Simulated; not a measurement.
# Changed inputs in constrained RPA: SrVO3 (Pm-3m)

Aim: hold the target of a cRPA run on SrVO3 (Pm-3m) and move one thing at a time.

Calculated with an electronic-structure code; constrained RPA on PBEsol, plane waves, PAW.

### Step 1. Starting point

Symmetry: Pm-3m, No. 221, cubic system. The conventional cell has a = 3.841 Å, b = 3.841 Å, c = 3.841 Å, α = 90.00°, β = 90.00°, γ = 90.00°. Nearest to Sr lie 12 O at 2.72 Å. Nearest to V lie 6 O at 1.92 Å. O has 2 V at 1.92 Å and 4 Sr at 2.72 Å nearest. Farther neighbours and most contacts between anions are not listed.

The cell and positions come from the Crystallography Open Database and are kept as given unless a step says otherwise. The program's search for lower electronic states was switched off, so nothing shows that the state found is the lowest. The default PAW set here is soft_2. Its files were made with PBE.

### Step 2. Base: V t2g, bands v1 to c2, 6×6×6 mesh, medium accuracy

Constrained RPA screens the interaction with every transition except those inside the target bands, which a later many-body model would treat itself.

input.yaml reads:

```yaml
crystal:
  lattice:
    - [-3.8409, 0.0, 0.0]
    - [0.0, 0.0, -3.8409]
    - [0.0, -3.8409, 0.0]
  atoms:
    - { symbol: Sr, position: [0.5, 0.5, 0.5] }
    - { symbol: V, position: [0.0, 0.0, 0.0] }
    - { symbol: O, position: [0.5, 0.0, 0.0] }
    - { symbol: O, position: [0.0, 0.5, 0.0] }
    - { symbol: O, position: [0.0, 0.0, 0.5] }
kpoints:
  mp_grid: { grid: [6, 6, 6] }
hamiltonian:
  xc: pbesol
scf:
  occupations: { method: gaussian, width: 0.08 }
  n_extra_bands: 19
  max_iter: 150
  lower_state_search: "off"
output:
  crpa:
    kmesh: [6, 6, 6]
    target_bands: [v1, c2]
    projections: [{ species: V, l: d, shell: 3, orbitals: [dxz, dyz, dxy] }]
  local_orbitals:
    kmesh: [6, 6, 6]
    orbitals: [{ species: V, l: d, shell: 3, orbitals: [dxz, dyz, dxy] }]
    window: { bands: [v1, c2] }
    seedname: lo
```

Launch:

```
$ dft run input.yaml --threads 4 --pin off --max-ram 14745MiB --backend cpu --events-out ev --progress --plain --runs-dir out
```

Numbers of over 12 decimals in the logs are rounded to 6 here.

The log of the run:

```text
scf.n_extra_bands = 19 over 21 filled bands (N_el = 41.0): the run solves 40 bands
Engine: dft, aarch64-unknown-linux-gnu
Pseudopotentials: kind: paw
Pseudopotential: Sr, paw, valence charge 10, recommended cutoff 420 eV (normal), Sr.paw
Pseudopotential: V, paw, valence charge 13, recommended cutoff 420 eV (normal), V.paw
Pseudopotential: O, paw, valence charge 6, recommended cutoff 420 eV (normal), O.paw
Functional definition: PBEsol
  exchange = pbesol_x
  correlation = pbesol_c
Crystal: 5 atoms, lattice volume = 56.663 Å³
Basis set: ecut = 420 eV, 1141 PW (Γ)
Bands: 40, of which v1, the nominal top of the filled ones, is band 21 counted from 1 (20 counted from 0)
Symmetry: 48 space group operations
Space group: Pm-3m (ITA 221), of the structure as read, at distance tolerance 3.8e-5 Å
k-points: 20 of 216
Non-local potential: Sr, projectors of the file, l = 0: 3, l = 1: 2, l = 2: 2
Non-local potential: V, projectors of the file, l = 0: 3, l = 1: 2, l = 2: 3, l = 3: 1
Non-local potential: O, projectors of the file, l = 0: 2, l = 1: 2, l = 2: 1
PAW form: soft (Blöchl's): semilocal exchange-correlation on the pseudo side does not see the compensation charge
PAW frozen core: Sr, regenerated for the run's functional, and the local potential with it (the file was generated under x = pbe(κ = 0.804, μ = 0.219515), c = pbe(β = 0.066725))
PAW frozen core: V, regenerated for the run's functional, and the local potential with it (the file was generated under x = pbe(κ = 0.804, μ = 0.219515), c = pbe(β = 0.066725))
PAW frozen core: O, regenerated for the run's functional, and the local potential with it (the file was generated under x = pbe(κ = 0.804, μ = 0.219515), c = pbe(β = 0.066725))
PAW one-centre angular grid: Sr, 110 points (default); XC on 64 Gauss nodes
PAW one-centre angular grid: V, 590 points (default); XC on 64 Gauss nodes
PAW one-centre angular grid: O, 110 points (default); XC on 64 Gauss nodes
Initial density: superposition of atomic densities (neutral atoms: chi_scale 0, normalization atom), corrected by the library's trained network
Initial wavefunctions: pseudopotential atomic-orbital guess
Functional: x = pbesol(κ = 0.804, μ = 0.123457), c = pbesol(β = 0.046)
SCF iter   1: F=—  HF=-8066.716127 eV  |F-HF|=—  |Δ(HF+E_count)|=         —  Δρ=1.76e-2  dr2=1.45e-1  ethr=1.77e-3  ⟨swp⟩=7.5  Hψ=3962  notcnv=0  defer=143
preconditioner: auto → Kerker (q_TF=auto, 2.585 Å⁻¹)  [metal: Δε(μ)=0.077 eV  Ē_g=19.113 eV  σ=0.080 eV  W_gap=0.47  n_scr=18 (ndim 8)  ℏωp=27.5 eV  f_vac=0.000  D(μ)=2.24/eV (n_scr^D=18)]
SCF iter   2: F=—  HF=-8066.691162 eV  |F-HF|=—  |Δ(HF+E_count)|=   2.50e-2  Δρ=9.00e-3  dr2=4.43e-2  ethr=3.54e-4  ⟨swp⟩=2.0  Hψ=1041  notcnv=0  defer=199
[...]
SCF 1 converged in 7 iterations: F = -8066.681820 eV  dr2 = 4.60e-8
[...]
NSCF: frozen V_eff on 23 k-points
NSCF: frozen V_eff on 20 k-points
[...]
cRPA screening: q 1/216
cRPA screening: q 2/216
cRPA screening: q 8/216 (q-point 3)
cRPA screening: q 14/216 (q-point 4)
cRPA screening: q 17/216 (q-point 8)
cRPA screening: q 29/216 (q-point 9)
cRPA screening: q 53/216 (q-point 10)
cRPA screening: q 65/216 (q-point 15)
cRPA screening: q 77/216 (q-point 16)
cRPA screening: q 89/216 (q-point 22)
[...]
cRPA screening: q 190/216 (q-point 87)
cRPA screening: q 198/216 (q-point 88)
cRPA screening: q 210/216 (q-point 94)
cRPA screening: q 216/216 (q-point 130)
SCF converged after 7 iterations
Free energy (F): -8066.681820 eV
Harris-Foulkes:  -8066.681820 eV  (|F-HF|=1.93e-8)
Internal energy: -8066.674324 eV  (E = F + TS)
E sigma→0 (E₀):  -8066.678072 eV
Entropy (-TS):   -0.007495 eV (-1.499 meV/atom)
Fermi energy:    12.323435 eV
--- Per-component energies (eV) ---
  E_band       = -224.202083
  E_kinetic    = 1107.497409
  E_local      = -2635.770847  (includes V_loc(G=0)·N_el)
  E_nonlocal   = 298.884787
  E_hartree    = 977.758826
  E_xc         = -522.213546
  E_vxc        = -610.298784  (∫ρ·V_xc dr)
  E_paw        = -4184.171413  (= ΣΔE_a)
  E_vpaw       = -340.028683  (= ΣTr[D̂ρ^β])
  E_aug_tail   = 0.007615  (compensation charges beyond the density's cutoff)
  E_ewald      = -3109.057044
  E_core_change = 0.389890  (= ΣΔE_core)
  E_smearing   = -0.007495  (= −TS)
  E_closure    = -0.000000  (closes the sum)
  Σ components = -8066.681820   (vs F -8066.681820, Δ=0.00e0)
--- Band table (eV; the first three rows and the last of 20) ---
  k-point 0: bands = [... 17 lower, 9.9631, 9.9631, 9.9631, 11.4001, 11.4001, 11.4001, 13.6779, 13.6779, ... 15 higher]
  k-point 1: bands = [... 17 lower, 9.1706, 9.7720, 9.7720, 11.4308, 12.0447, 12.0447, 13.6842, 14.4807, ... 15 higher]
  k-point 2: bands = [... 17 lower, 8.4173, 9.5822, 9.5822, 11.4936, 12.9695, 12.9695, 13.6923, 15.5596, ... 15 higher]
  k-point 19: bands = [... 17 lower, 10.3415, 10.3415, 10.3415, 13.9401, 13.9401, 13.9401, 17.5461, 17.5461, ... 15 higher]
--- cRPA (band scheme, projected local orbitals): target bands 21..23 (1-based), 3 Wannier function(s), 6×6×6 mesh, 46 bands' worth read of 51 solved, ecut_chi 136.0 eV, v(q+G=0) probe_charge, pair densities all_electron ---
  bands read: the sum over 46 bands ends inside a degenerate multiplet in 18 slots, whose members it reads at an even weight; the widest, k=0: bands 45 to 47 (counted from 1) at 2/3 each
  χ-basis size per q: N_G = 196..216
  window electrons = 1.0000, filled by tetrahedron_uncorrected; constrained ε̄⁻¹(q = 0, 0) head = 0.169620; min gauge Gram eig = 0.7091
  Kanamori averages over each shell's own Wannier functions (sites counted from 0, functions from 1):
    Site 1, 3D, 3 of 5 d orbitals (Wannier functions 1, 2, 3; wannier90's mr 2, 3, 5):
      screened: U = 3.2292 eV, U' = 2.3723 eV, J = 0.4093 eV
      screened, to within: U = 4.8e-3 eV, U' = 4.8e-3 eV, J = 6.6e-4 eV
      bare: V = 16.1462 eV, V' = 14.9568 eV, J = 0.5569 eV
  Hermiticity witness max|P − P†| over intra, direct and exchange elements: 1.07e-14 eV (screened), 2.50e-23 eV (bare)
  Reality witness max|Im| over intra, direct and exchange elements: 1.22e-19 eV (screened), 7.09e-19 eV (bare)
```

It took 1.9 min on 4 threads of Arm Neoverse V2, shared host; peak memory 0.7 GiB; 7.2 min of CPU time.

Numbers from this step:

```
U                                                 : 3.229 eV
U prime (inter-orbital)                           : 2.372 eV
J                                                 : 0.4093 eV
bare V                                            : 16.15 eV
bare J                                            : 0.5569 eV
stated bound on U                                 : 0.004770 eV
U over bare V                                     : 0.2000
electrons in the window                           : 1.000
head of the constrained inverse dielectric matrix : 0.1696
least eigenvalue of the projection's overlap      : 0.7091
target functions                                  : 3
bands in the sums                                 : 46
r.m.s. miss of the model bands                    : 0.003316 eV
width of the target bands                         : 2.540 eV
weight of the projected orbitals in the window    : 0.7827
```

On the V t2g shell, screening brings the on-site interaction from 16.1 eV down to U = 3.23 eV.

### Step 3. Changed: 4×4×4 mesh

input.yaml, the sections that differ from step 2:

```yaml
output:
  crpa:
    kmesh: [4, 4, 4]
    target_bands: [v1, c2]
    projections: [{ species: V, l: d, shell: 3, orbitals: [dxz, dyz, dxy] }]
# crystal, kpoints, hamiltonian, scf: as in step 2
```

The log of the run:

```text
[...]
Crystal: 5 atoms, lattice volume = 56.663 Å³
Basis set: ecut = 420 eV, 1141 PW (Γ)
Bands: 40, of which v1, the nominal top of the filled ones, is band 21 counted from 1 (20 counted from 0)
Symmetry: 48 space group operations
[...]
k-points: 20 of 216
[...]
SCF iter   1: F=—  HF=-8066.716127 eV  |F-HF|=—  |Δ(HF+E_count)|=         —  Δρ=1.76e-2  dr2=1.45e-1  ethr=1.77e-3  ⟨swp⟩=7.5  Hψ=3962  notcnv=0  defer=143
[...]
SCF iter   7: F=-8066.681820 eV  HF=-8066.681820 eV  |F-HF|=1.93e-8  |Δ(HF+E_count)|=   3.81e-7  Δρ=1.03e-5  dr2=4.60e-8  ethr=2.44e-10  ⟨swp⟩=10.4  Hψ=4540  notcnv=0
SCF 1 converged in 7 iterations: F = -8066.681820 eV  dr2 = 4.60e-8
[...]
NSCF: frozen V_eff on 10 k-points
[...]
cRPA screening: q 1/64
cRPA screening: q 2/64
cRPA screening: q 8/64 (q-point 3)
cRPA screening: q 11/64 (q-point 6)
cRPA screening: q 23/64 (q-point 7)
cRPA screening: q 35/64 (q-point 11)
cRPA screening: q 38/64 (q-point 22)
cRPA screening: q 46/64 (q-point 23)
cRPA screening: q 58/64 (q-point 27)
cRPA screening: q 64/64 (q-point 43)
SCF converged after 7 iterations
Free energy (F): -8066.681820 eV
[...]
Internal energy: -8066.674324 eV  (E = F + TS)
E sigma→0 (E₀):  -8066.678072 eV
Entropy (-TS):   -0.007495 eV (-1.499 meV/atom)
Fermi energy:    12.323435 eV
[...]
--- Band table (eV; the first three rows and the last of 20) ---
  k-point 0: bands = [... 17 lower, 9.9631, 9.9631, 9.9631, 11.4001, 11.4001, 11.4001, 13.6779, 13.6779, ... 15 higher]
  k-point 1: bands = [... 17 lower, 9.1706, 9.7720, 9.7720, 11.4308, 12.0447, 12.0447, 13.6842, 14.4807, ... 15 higher]
  k-point 2: bands = [... 17 lower, 8.4173, 9.5822, 9.5822, 11.4936, 12.9695, 12.9695, 13.6923, 15.5596, ... 15 higher]
  k-point 19: bands = [... 17 lower, 10.3415, 10.3415, 10.3415, 13.9401, 13.9401, 13.9401, 17.5461, 17.5461, ... 15 higher]
[...]
χ-basis size per q: N_G = 196..216
[...]
Site 1, 3D, 3 of 5 d orbitals (Wannier functions 1, 2, 3; wannier90's mr 2, 3, 5):
      screened: U = 3.2340 eV, U' = 2.3739 eV, J = 0.4106 eV
      screened, to within: U = 4.8e-3 eV, U' = 4.8e-3 eV, J = 6.7e-4 eV
      bare: V = 16.2097 eV, V' = 15.0167 eV, J = 0.5587 eV
[...]
```

Run time: 20 s. Hardware: 4 threads; peak memory 0.51 GiB; 74 s of CPU time.

Numbers from this step:

```yaml
u: 3.234 eV
u_prime_inter_orbital: 2.374 eV
j: 0.4106 eV
bare_v: 16.21 eV
bare_j: 0.5587 eV
stated_bound_on_u: 0.004740 eV
u_over_bare_v: 0.1995
electrons_in_the_window: 1.000
head_of_the_constrained_inverse_dielectric_matrix: 0.1605
least_eigenvalue_of_the_projection_s_overlap: 0.7091
target_functions: 3
bands_in_the_sums: 46
width_of_the_target_bands: 2.540 eV
weight_of_the_projected_orbitals_in_the_window: 0.7827
```

On the V t2g shell, screening brings the on-site interaction from 16.2 eV down to U = 3.23 eV.

### Step 4. Changed: 8×8×8 mesh

input.yaml: that of step 3 with these lines changed.

```diff
@@ -22,3 +22,3 @@
   crpa:
-    kmesh: [4, 4, 4]
+    kmesh: [8, 8, 8]
     target_bands: [v1, c2]
```

The log of the run:

```text
[...]
Crystal: 5 atoms, lattice volume = 56.663 Å³
Basis set: ecut = 420 eV, 1141 PW (Γ)
Bands: 40, of which v1, the nominal top of the filled ones, is band 21 counted from 1 (20 counted from 0)
Symmetry: 48 space group operations
[...]
k-points: 20 of 216
[...]
k-point 19: bands = [... 17 lower, 10.3415, 10.3415, 10.3415, 13.9401, 13.9401, 13.9401, 17.5461, 17.5461, ... 15 higher]
[...]
χ-basis size per q: N_G = 193..216
[...]
Site 1, 3D, 3 of 5 d orbitals (Wannier functions 1, 2, 3; wannier90's mr 2, 3, 5):
      screened: U = 3.2360 eV, U' = 2.3792 eV, J = 0.4093 eV
      screened, to within: U = 4.9e-3 eV, U' = 4.9e-3 eV, J = 6.6e-4 eV
      bare: V = 16.1363 eV, V' = 14.9472 eV, J = 0.5567 eV
[...]
[key lines of the parts left out:]
SCF converged after 7 iterations
Free energy (F): -8066.681820 eV
Fermi energy:    12.323435 eV
```

Wall time 7.9 min (4 threads); peak memory 1.1 GiB.

This step gave:

```
U                                                 : 3.236 eV
U prime (inter-orbital)                           : 2.379 eV
J                                                 : 0.4093 eV
bare V                                            : 16.14 eV
bare J                                            : 0.5567 eV
stated bound on U                                 : 0.004847 eV
U over bare V                                     : 0.2005
electrons in the window                           : 1.000
head of the constrained inverse dielectric matrix : 0.1731
least eigenvalue of the projection's overlap      : 0.7091
target functions                                  : 3
bands in the sums                                 : 46
width of the target bands                         : 2.540 eV
weight of the projected orbitals in the window    : 0.7827
```

On the V t2g shell, screening brings the on-site interaction from 16.1 eV down to U = 3.24 eV.

### Step 5. Changed: 2×2×2 mesh

input.yaml: that of step 4 with these lines changed.

```diff
@@ -22,3 +22,3 @@
   crpa:
-    kmesh: [8, 8, 8]
+    kmesh: [2, 2, 2]
     target_bands: [v1, c2]
```

The log of the run:

```text
[...]
Crystal: 5 atoms, lattice volume = 56.663 Å³
Basis set: ecut = 420 eV, 1141 PW (Γ)
Bands: 40, of which v1, the nominal top of the filled ones, is band 21 counted from 1 (20 counted from 0)
Symmetry: 48 space group operations
[...]
k-points: 20 of 216
[...]
k-point 19: bands = [... 17 lower, 10.3415, 10.3415, 10.3415, 13.9401, 13.9401, 13.9401, 17.5461, 17.5461, ... 15 higher]
[...]
χ-basis size per q: N_G = 196..216
[...]
Site 1, 3D, 3 of 5 d orbitals (Wannier functions 1, 2, 3; wannier90's mr 2, 3, 5):
      screened: U = 3.5019 eV, U' = 2.5859 eV, J = 0.4367 eV
      screened, to within: U = 4.7e-3 eV, U' = 4.7e-3 eV, J = 7.5e-4 eV
      bare: V = 16.9788 eV, V' = 15.7320 eV, J = 0.5871 eV
[...]
[key lines of the parts left out:]
SCF converged after 7 iterations
Free energy (F): -8066.681820 eV
Fermi energy:    12.323435 eV
```

Elapsed: 3.6 s, on 4 threads; peak memory 0.44 GiB.

Numbers from this step:

```yaml
u: 3.502 eV
u_prime_inter_orbital: 2.586 eV
j: 0.4367 eV
bare_v: 16.98 eV
bare_j: 0.5871 eV
stated_bound_on_u: 0.004637 eV
u_over_bare_v: 0.2063
electrons_in_the_window: 1.0000
head_of_the_constrained_inverse_dielectric_matrix: 0.1232
least_eigenvalue_of_the_projection_s_overlap: 0.7091
target_functions: 3
bands_in_the_sums: 46
width_of_the_target_bands: 2.540 eV
weight_of_the_projected_orbitals_in_the_window: 0.7827
```

On the V t2g shell, screening brings the on-site interaction from 17.0 eV down to U = 3.50 eV.

### Step 6. Changed: accuracy high

input.yaml: that of step 5 with these lines changed.

```diff
@@ -22,4 +22,5 @@
   crpa:
-    kmesh: [2, 2, 2]
+    kmesh: [6, 6, 6]
     target_bands: [v1, c2]
     projections: [{ species: V, l: d, shell: 3, orbitals: [dxz, dyz, dxy] }]
+    accuracy: high
```

The log of the run:

```text
[...]
Crystal: 5 atoms, lattice volume = 56.663 Å³
Basis set: ecut = 420 eV, 1141 PW (Γ)
Bands: 40, of which v1, the nominal top of the filled ones, is band 21 counted from 1 (20 counted from 0)
Symmetry: 48 space group operations
[...]
k-points: 20 of 216
[...]
k-point 19: bands = [... 17 lower, 10.3415, 10.3415, 10.3415, 13.9401, 13.9401, 13.9401, 17.5461, 17.5461, ... 15 higher]
[...]
χ-basis size per q: N_G = 196..216
[...]
Site 1, 3D, 3 of 5 d orbitals (Wannier functions 1, 2, 3; wannier90's mr 2, 3, 5):
      screened: U = 3.2300 eV, U' = 2.3729 eV, J = 0.4094 eV
      screened, to within: U = 2.9e-4 eV, U' = 2.9e-4 eV, J = 5.2e-5 eV
      bare: V = 16.1462 eV, V' = 14.9568 eV, J = 0.5569 eV
[...]
[key lines of the parts left out:]
SCF converged after 7 iterations
Free energy (F): -8066.681820 eV
Fermi energy:    12.323435 eV
```

The job ended after 3.2 min (4 threads; peak memory 0.77 GiB).

This step gave:

```
U                                                 : 3.230 eV
U prime (inter-orbital)                           : 2.373 eV
J                                                 : 0.4094 eV
bare V                                            : 16.15 eV
bare J                                            : 0.5569 eV
stated bound on U                                 : 2.81e-4 eV
U over bare V                                     : 0.2000
electrons in the window                           : 1.000
head of the constrained inverse dielectric matrix : 0.1696
least eigenvalue of the projection's overlap      : 0.7091
target functions                                  : 3
bands in the sums                                 : 46
width of the target bands                         : 2.540 eV
weight of the projected orbitals in the window    : 0.7827
```

On the V t2g shell, screening brings the on-site interaction from 16.1 eV down to U = 3.23 eV.

### Step 7. Changed: smooth pair densities

input.yaml: that of step 6 with these lines changed.

```diff
@@ -25,2 +25,2 @@
     projections: [{ species: V, l: d, shell: 3, orbitals: [dxz, dyz, dxy] }]
-    accuracy: high
+    pair_densities: pseudo
```

The log of the run:

```text
[...]
Crystal: 5 atoms, lattice volume = 56.663 Å³
Basis set: ecut = 420 eV, 1141 PW (Γ)
Bands: 40, of which v1, the nominal top of the filled ones, is band 21 counted from 1 (20 counted from 0)
Symmetry: 48 space group operations
[...]
k-points: 20 of 216
[...]
χ-basis size per q: N_G = 196..216
[...]
Site 1, 3D, 3 of 5 d orbitals (Wannier functions 1, 2, 3; wannier90's mr 2, 3, 5):
      screened: U = 3.2498 eV, U' = 2.3648 eV, J = 0.4224 eV
      screened, to within: U = 8.7e-3 eV, U' = 8.7e-3 eV, J = 4.2e-4 eV
      screened, sum over states alone: U = 3.4674 eV, U' = 2.4163 eV, J = 0.5063 eV
      bare: V = 16.1462 eV, V' = 14.9568 eV, J = 0.5569 eV
[...]
[key lines of the parts left out:]
SCF converged after 7 iterations
Free energy (F): -8066.681820 eV
Fermi energy:    12.323435 eV
```

Wall time 1.8 min (4 threads); peak memory 0.64 GiB.

Numbers from this step:

* U: 3.250 eV
* U prime (inter-orbital): 2.365 eV
* J: 0.4224 eV
* bare V: 16.15 eV
* bare J: 0.5569 eV
* stated bound on U: 0.008698 eV
* U over bare V: 0.2013
* electrons in the window: 1.000
* head of the constrained inverse dielectric matrix: 0.1697
* least eigenvalue of the projection's overlap: 0.7091
* target functions: 3
* bands in the sums: 46
* width of the target bands: 2.540 eV
* weight of the projected orbitals in the window: 0.7827

On the V t2g shell, screening brings the on-site interaction from 16.1 eV down to U = 3.25 eV.

### Step 8. Changed: a keyword of another program

input.yaml: that of step 7 with these lines changed.

```diff
@@ -25,2 +25,2 @@
     projections: [{ species: V, l: d, shell: 3, orbitals: [dxz, dyz, dxy] }]
-    pair_densities: pseudo
+    LDISENTANGLED: 1
```

The log of the run:

```text
Error: YAML parse error: error: line 26 column 5: unknown field `LDISENTANGLED`, expected one of accuracy, bounded_pairs, pair_densities, n_empty_bands, n_guard_bands, ecut_chi, kmesh, target_bands, projections
  --> <input>:26:5
   |
24 |     target_bands: [v1, c2]
25 |     projections: [{ species: V, l: d, shell: 3, orbitals: [dxz, dyz, …
26 |     LDISENTANGLED: 1
   |     ^ unknown field `LDISENTANGLED`, expected one of accuracy, bounded_pairs, pair_densities, n_empty_bands, n_guard_bands, ecut_chi, kmesh, target_bands, projections
```

Wall time 0.02 s (4 threads); peak memory 0.023 GiB.

The program refused the input before any cycle.

The program's message: “Error: YAML parse error: error: line 26 column 5: unknown field `LDISENTANGLED`, expected one of accuracy, bounded_pairs, pair_densities, n_empty_bands, n_guard_bands, ecut_chi, kmesh, target_bands, p …”

The fault put into this input: a keyword of another program.

(Continued in part 2 of 2.)

[Paths, hosts, dates, memory and timing lines, banners, echoed tables and standing remarks are left out of the program output.]

[Logs are printed without paths, hosts, clocks, repeated set-up lines and the standing remarks that a program may print on its own settings, such as how far it seeks lower states.]

[Runs of the session that timed out or met a known fault of the program may be left out.]

[Hosts, paths, dates, database ids (printed as entryN), source tags and the programs' standing remarks are cut or masked in the printed files.]
